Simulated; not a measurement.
# Which site? Al in place of Ga in random wurtzite alloy of AlN and GaN (72 atoms): runs compared

At which site of random wurtzite alloy of AlN and GaN (72 atoms) does Al in place of Ga cost least, and what about the site decides it?

Computed with an electronic-structure code: Kohn-Sham DFT, PBE, PAW (set soft_2), plane waves.

### 1. The cell as built

The cell holds 72 atoms: 27 Ga, 36 N and 9 Al. Its edges and angles: a = 9.509 Å, b = 9.509 Å, c = 10.268 Å, α = 90.0°, β = 90.0°, γ = 120.0°. It derives from AlN and GaN. Wurtzite AlN, 3 x 3 x 2 conventional cells, 27 of 36 Al sites given to Ga at random (x = 0.750), lattice by Vegard's rule (a = 3.17 Å, c = 5.134 Å); not relaxed, displaced by a Gaussian of 0.02 Å.

What the set-up can't give: Sampling is at Γ alone, for a cell whose shortest periodic width is 8 Å.

### 2. The reference run

The reference is a single point at the end of the relaxation.

Every defect cell starts from the geometry of this run and is relaxed in the fixed cell.

Its input, with most atom lines left out:

```yaml
crystal:
  lattice:
    - [9.5094, 0.0, 0.0]
    - [-4.7547, 8.23538, 0.0]
    - [0.0, 0.0, 10.2684]
  atoms:
    - { symbol: Ga, position: [0.00222, 0.00153, 0.00088] }
    - { symbol: "N", position: [0.11094, 0.22317, 0.06693] }
    - { symbol: Al, position: [0.1128, 0.223, 0.25088] }
    - { symbol: "N", position: [0.00636, 0.00366, 0.30721] }
    - { symbol: Ga, position: [0.00153, 0.00184, 0.49858] }
    - { symbol: "N", position: [0.11213, 0.22286, 0.5663] }
    - { symbol: Al, position: [0.11184, 0.2237, 0.7509] }
    [... atom lines 8 to 72 left out ...]
kpoints:
  mp_grid: { grid: [1, 1, 1] }
hamiltonian:
  xc: pbe
scf:
  occupations: { method: fixed }
output:
  forces: true
  stress: true
  populations: true
  dos:
    method: { smearing: { sigma: 0.1 } }
    de: 0.1
    projected: { site_lists: { Al: [Al], Ga: [Ga], "N": ["N"] } }
  eigenvalues: true
  write_density: true
  write_potential: true
  volumetric_format: npy
```

| Quantity | Value |
| --- | --- |
| free energy per atom | -1678.4250 eV/atom |
| r.m.s. force component | 0.01163 eV/Å |
| pressure | 5.256 GPa |

Filled and empty levels are parted by 2.40 eV at Γ alone; the mesh holds the band edges only if they fold onto it, so the gap at this level can be narrower or closed, while semilocal functionals tend to narrow gaps against experiment.

### 3. The runs

Each row is one run, on 4 threads of Arm Neoverse V2, shared host. The free energy is the program's total, comparable only between runs with the same functional, potentials and atoms.

```
                                 run  atoms    outcome  ionic steps, all passes  free energy (eV)   time  host memory (GiB)
           Single point at the start     72  converged                        -       -120845.066  6.9 s                1.0
                          Relaxation     72  converged                        4       -120846.600   21 s                1.0
Single point at the relaxed geometry     72  converged                        -       -120846.600   12 s                1.1
       Al on a site of Ga, site Ga69     72  converged                        4       -117603.053   65 s                1.8
       Al on a site of Ga, site Ga71     72  converged                        4       -117603.041   62 s                1.8
       Al on a site of Ga, site Ga49     72  converged                        4       -117603.056   64 s                1.8
       Al on a site of Ga, site Ga33     72  converged                        4       -117603.039   64 s                1.8
       Al on a site of Ga, site Ga61     72  converged                        4       -117603.055   65 s                1.8
```

In some runs the program notes that starting moments were not kept.

A closer look about site Ga49, the cheapest one, after relaxation: 10 atoms, nearest first, numbered in the order of the input, with positions taken from that point.

```
atom      x      y      z  distance (Å)  bonds
Al49   0.00   0.00   0.01          0.01      4
 N56   0.01   0.00  -1.89          1.89      4
 N50   0.02   1.79   0.60          1.89      4
 N66   1.56  -0.89   0.60          1.89      4
 N42  -1.57  -0.87   0.59          1.89      4
Ga47  -1.59  -0.91  -2.55          3.14      4
Ga55   0.02   1.84  -2.55          3.14      4
Ga71   1.60  -0.90  -2.55          3.14      4
Ga43  -1.58  -0.92   2.56          3.15      4
Ga51   0.01   1.84   2.56          3.15      4
```

The column of bonds counts only the pairs N-Ga within 2.38 Å, N-Al within 2.33 Å; other neighbours, such as metal atoms beside each other in a compound, aren't counted, and periodic images can show an atom twice.

### 4. The sites compared

All these cells hold the same atoms, so their energies can be compared with no chemical potential.

```
site  neighbours  mean distance (Å)  atoms within 6 Å  energy over the best site (eV)  before relaxation (eV)  gain on relaxing (eV)
Ga49          N4               1.94                76                            0.00                    0.00                   0.11
Ga61          N4               1.95                79                            0.00                    0.00                   0.11
Ga69          N4               1.95                78                            0.00                    0.01                   0.12
Ga71          N4               1.95                76                            0.01                    0.02                   0.11
Ga33          N4               1.96                81                            0.02                    0.02                   0.11
```

Neighbours are those of the relaxed host within 2.38 Å (N-Ga); other pairs aren't counted.

### 5. Outcome

The cheapest site is Ga49 (4 neighbours, N4); the dearest, Ga33 (4 neighbours, N4), costs 0.017 eV more, a spread under the thermal energy at room temperature. Relaxation gains 0.11 to 0.12 eV and leaves the best site the same.

**Limits.** Defects are neutral and interact with their images. The reference ran with fixed occupations, but 5 of the 5 defect cells with fermi-dirac smearing of 0.025 eV, spin polarised. In the spin-polarised runs the search for a state of lower energy was switched off. Only 5 of the 27 Ga sites were tried; unless symmetry makes the others alike to these, a cheaper one may exist. The host structure and its lattice constant were typed by rule, without a check against the phase diagram. The pressure of 5.3 GPa says that the cell would expand at this level of theory.

The DFT runs together took 6 min of wall time.

[Logs are printed without paths, hosts, clocks, repeated set-up lines and the standing remarks that a program may print on its own settings, such as how far it seeks lower states.]

[Hosts, paths, dates, database ids (printed as entryN), source tags and the programs' standing remarks are cut or masked in the printed files.]
